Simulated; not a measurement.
# Lattice dynamics of Au2S (model cell, started as antifluorite)

Aim: the phonons of Au2S (model cell, started as antifluorite) at a cell relaxed beforehand at this level. After the zone centre comes a 4×4×4 q mesh on a 12×12×12 k mesh.

Calculated with an electronic-structure code; DFT PBE, scalar-relativistic, plane waves, PAW.

The structure was built from a prototype and need not be the compound's stable phase.

## 1. The structure

It takes space group Fm-3m (No. 225, cubic). Conventional cell: a = 6.217 Å, b = 6.217 Å, c = 6.217 Å, α = 90.00°, β = 90.00°, γ = 90.00°. S has 8 Au at 2.69 Å nearest. Nearest to Au lie 4 S at 2.69 Å. Farther neighbours and most contacts between anions are not listed.

## 2. Linear response at the zone centre

The cell comes from relaxations at this level that are not shown. The zone centre comes first: it holds the modes that light can see, as far as symmetry allows. No field response is asked, since the mesh shows no gap.

The input, input.yaml:

```yaml
crystal:
  lattice:
    - [0.0, 3.1084805263, 3.1084805263]
    - [3.1084805263, 0.0, 3.1084805263]
    - [3.1084805263, 3.1084805263, 0.0]
  atoms:
    - { symbol: S, position: [0.0, 0.0, 0.0] }
    - { symbol: Au, position: [0.25, 0.25, 0.25] }
    - { symbol: Au, position: [0.75, 0.75, 0.75] }
kpoints:
  mp_grid: { grid: [12, 12, 12] }
hamiltonian:
  xc: pbe
scf:
  occupations: { method: methfessel_paxton, width: 0.15 }
output:
  eigenvalues: true
phonons:
  method: dfpt
```

The run is started by

```sh
dft run input.yaml --threads 4 --pin off --max-ram 7168MiB --backend cpu --events-out ev --progress --plain --runs-dir out
```

Numbers of over 12 decimals in the logs are rounded to 6 here.

Log:

```text
zone centre: on kpoints.mp_grid the ground state, and the responses unless they are solved on pairs of k-points, stand on 163 of the mesh's 1728 k-points, reduced under 8 symmetry operations, with k and −k counted as one. Each operation leaves every solved displacement unchanged or reverses it
Engine: dft, aarch64-unknown-linux-gnu
Pseudopotentials: kind: paw
Pseudopotential: S, paw, valence charge 6, recommended cutoff 420 eV (normal), S.paw
Pseudopotential: Au, paw, valence charge 19, recommended cutoff 420 eV (normal), Au.paw
Functional definition: PBE
  parameter kappa = 0.804
  parameter beta = 0.066725
  exchange = pbe_x(kappa = kappa, mu = beta*pi^2/3)
  correlation = pbe_c(beta = beta)
Crystal: 3 atoms, lattice volume = 60.072 Å³
Basis set: ecut = 420 eV, 1211 PW (Γ), exchange–correlation on 60×60×60 points (8 copies of the dense FFT grid, shifted against one another)
Bands: 27, of which v1, the nominal top of the filled ones, is band 22 counted from 1 (21 counted from 0)
Symmetry: 48 space group operations
k-points: 163 of 1728 (irreducible under 8 space group operations, time reversal used)
Non-local potential: S, projectors of the file, l = 0: 2, l = 1: 2, l = 2: 2
Non-local potential: Au, projectors of the file, l = 0: 3, l = 1: 2, l = 2: 2, l = 3: 1
PAW form: soft (Blöchl's): semilocal exchange-correlation on the pseudo side does not see the compensation charge
PAW one-centre angular grid: S, 110 points (default); XC on 64 Gauss nodes
PAW one-centre angular grid: Au, 590 points (default); XC on 64 Gauss nodes
Initial density: superposition of atomic densities (neutral atoms: chi_scale 0, normalization atom), corrected by the library's trained network
Initial wavefunctions: pseudopotential atomic-orbital guess
Functional: x = pbe(κ = 0.804, μ = 0.219515), c = pbe(β = 0.066725)
SCF iter   1: F=—  HF=-27199.457010 eV  |F-HF|=—  |Δ(HF+E_count)|=         —  Δρ=2.83e-3  dr2=8.88e-3  ethr=1.77e-3  ⟨swp⟩=5.1  Hψ=17977  notcnv=0
preconditioner: auto → LDOS  [metal: Δε(μ)=0.051 eV  Ē_g=8.830 eV  σ=0.150 eV  W_gap=0.29  n_scr=14 (ndim 8)  ℏωp=25.4 eV  f_vac=0.047  D(μ)=1.46/eV (n_scr^D=14)  β→1.0]
SCF iter   2: F=—  HF=-27199.456304 eV  |F-HF|=—  |Δ(HF+E_count)|=   7.06e-4  S|Δr|=    0.00e0  Δρ=7.71e-4  dr2=6.29e-4  ethr=2.02e-5  ⟨swp⟩=2.0  Hψ=6747  notcnv=0
SCF iter   3: F=—  HF=-27199.456212 eV  |F-HF|=—  |Δ(HF+E_count)|=   9.23e-5  S|Δr|=    0.00e0  Δρ=2.35e-4  dr2=3.11e-5  ethr=1.43e-6  ⟨swp⟩=2.0  Hψ=6473  notcnv=0
SCF iter   4: F=—  HF=-27199.456199 eV  |F-HF|=—  |Δ(HF+E_count)|=   1.33e-5  S|Δr|=    0.00e0  Δρ=7.61e-5  dr2=3.06e-6  ethr=7.07e-8  ⟨swp⟩=2.1  Hψ=7521  notcnv=0
SCF iter   5: F=—  HF=-27199.456200 eV  |F-HF|=—  |Δ(HF+E_count)|=   6.92e-7  S|Δr|=    0.00e0  Δρ=1.57e-5  dr2=1.26e-7  ethr=6.97e-9  ⟨swp⟩=2.1  Hψ=6482  notcnv=0
SCF iter   6: F=—  HF=-27199.456200 eV  |F-HF|=—  |Δ(HF+E_count)|=   1.01e-8  S|Δr|=    0.00e0  Δρ=1.46e-6  dr2=1.03e-9  ethr=2.86e-10  ⟨swp⟩=2.2  Hψ=6853  notcnv=0
SCF iter   7: F=—  HF=-27199.456200 eV  |F-HF|=—  |Δ(HF+E_count)|=  3.75e-10  S|Δr|=    0.00e0  Δρ=2.70e-7  dr2=1.28e-11  ethr=2.35e-12  ⟨swp⟩=2.1  Hψ=7893  notcnv=0
SCF iter   8: F=-27199.456200 eV  HF=-27199.456200 eV  |F-HF|=1.82e-11  |Δ(HF+E_count)|=  2.55e-11  S|Δr|=    0.00e0  Δρ=6.74e-8  dr2=6.55e-13  ethr=1.00e-12  ⟨swp⟩=7.5  Hψ=20649  notcnv=0
SCF 1 converged in 8 iterations: F = -27199.456200 eV  dr2 = 6.55e-13
  greatest PAW one-centre occupation: 1.000 electrons in one spin orbital (limit 2), on the Au atom at site 2 (counted from 0), in its partial waves of l = 0
DFPT response loops at Γ: preconditioner auto → Kerker (q_TF=auto, 2.590 Å⁻¹) (partly filled bands, converged f_vac=0.047); β = 1.00, the filter's whole step (`scf.mixing.beta` (0.50) is not read by the response loops under this deck's `scf.mixing.preconditioner`; to damp them name `kerker` or `kerker_dos`, under which they read `scf.mixing.beta`, and type it under 1.00, their step now; both keys bind the ground state too); Broyden in place of MSR1
SCF converged after 8 iterations
Stability not checked: this state was not tested for a lower state beside it, because cold or Methfessel-Paxton smearing, or corrected tetrahedra, fill the levels in a way that the test cannot read (fill_not_monotonic; see scf.lower_state_search)
Free energy (F): -27199.456200 eV
Harris-Foulkes:  -27199.456200 eV  (|F-HF|=1.82e-11)
Internal energy: -27199.456257 eV  (E = F + TS)
E sigma→0 (E₀):  -27199.456214 eV
Entropy (-TS):   0.000058 eV (0.019 meV/atom)
Fermi energy:    13.312241 eV
--- Per-component energies (eV) ---
  E_band       = -632.325621
  E_kinetic    = 1314.839738
  E_local      = -4776.132276  (includes V_loc(G=0)·N_el)
  E_nonlocal   = 180.197254
  E_hartree    = 2006.976540
  E_xc         = -550.374033
  E_vxc        = -634.172336  (∫ρ·V_xc dr)
  E_paw        = -20015.546172  (= ΣΔE_a)
  E_vpaw       = -731.013990  (= ΣTr[D̂ρ^β])
  E_aug_tail   = 0.002872  (compensation charges beyond the density's cutoff)
  E_ewald      = -5359.420182
  E_smearing   = 0.000058  (= −TS)
  E_closure    = -0.000000  (closes the sum)
  Σ components = -27199.456200   (vs F -27199.456200, Δ=0.00e0)
--- Band table (eV; the first three rows and the last of 163) ---
  k-point 0: bands = [... 18 lower, 11.4698, 11.4698, 13.4662, 13.4662, 13.4662, 17.1888, 17.1888, 17.1888, ... 1 higher]
  k-point 1: bands = [... 18 lower, 11.3793, 11.3793, 13.3896, 13.4249, 13.4249, 16.5036, 17.3646, 17.3646, ... 1 higher]
  k-point 2: bands = [... 18 lower, 11.1325, 11.1325, 13.0523, 13.3386, 13.3386, 15.8930, 17.8082, 17.8082, ... 1 higher]
  k-point 162: bands = [... 18 lower, 10.2162, 10.3989, 11.7143, 11.7143, 16.3682, 16.3682, 17.5761, 18.0486, ... 1 higher]
--- Phonons (Γ-DFPT): 2 representative perturbations + reference, on 163 of 1728 k-points (Σ response iterations 6) ---
  k mesh reduced under 8 symmetry operations, with k and −k counted as one. Each operation leaves every solved displacement unchanged or reverses it
  ASR residual: 3.437e-5 → 0.000e0 eV/Å²; symmetrization residual: 4.208e-6 eV/Å²
  ASR residual per site (eV/Å²): 1.92e-5 3.44e-5 3.44e-5
  Γ frequencies (cm⁻¹): -223.55 -223.55 -223.55 0.00 0.00 0.00 24.29 24.29 24.29
  non-analytic LO–TO correction: not included (Born effective charges unavailable; polar crystals: no LO–TO splitting at Γ)
```

Wall time 19 s (4 threads of Arm Neoverse V1, shared host); peak memory 0.93 GiB; 72 s of CPU time.

This step gave:

- volume per atom: 20.02 Å³
- gap on the k-mesh: 0 eV
- sum-rule residual before enforcement: 3.44e-5 eV/Å²
- point group: m-3m
- highest optical mode at the zone centre (no LO-TO term): 24.29 cm⁻¹
- lowest optical zone-centre mode: -223.6 cm⁻¹

Patterns of degenerate modes are one choice out of their space. The modes at Γ (shares of kinetic energy by element, %) (negative means imaginary):

| mode | frequency (cm⁻¹) | symmetry | S % | Au % |
| --- | --- | --- | --- | --- |
| 1 | -223.6 | T1u | 92 | 8 |
| 2 | -223.6 | T1u | 92 | 8 |
| 3 | -223.6 | T1u | 92 | 8 |
| 4 | 0.0 | acoustic | 8 | 92 |
| 5 | 0.0 | acoustic | 8 | 92 |
| 6 | 0.0 | acoustic | 8 | 92 |
| 7 | 24.3 | T2g | 0 | 100 |
| 8 | 24.3 | T2g | 0 | 100 |
| 9 | 24.3 | T2g | 0 | 100 |

Displacements in mode 3 (-223.6 cm⁻¹), the largest set to 1:
```
S1   0.00  1.00 -0.07
Au2  0.00 -0.08  0.01
Au3  0.00 -0.08  0.01
```

Displacements in mode 8 (24.3 cm⁻¹), the largest set to 1:
```
S1   0.00  0.00  0.00
Au2  0.08 -1.00 -0.36
Au3 -0.08  1.00  0.36
```

Before it was imposed, the acoustic sum rule was missed by 3.4e-5 eV/Å². Small misses are needed for a sound result but don't prove that mesh and cutoff are converged. The lowest optical mode is imaginary, 223.6i cm⁻¹, so the energy falls along it.

[end of part 1 of 2]

[Logs are printed without paths, hosts, clocks, repeated set-up lines and the standing remarks that a program may print on its own settings, such as how far it seeks lower states.]

[Hosts, paths, dates, database ids (printed as entryN), source tags and the programs' standing remarks are cut or masked in the printed files.]
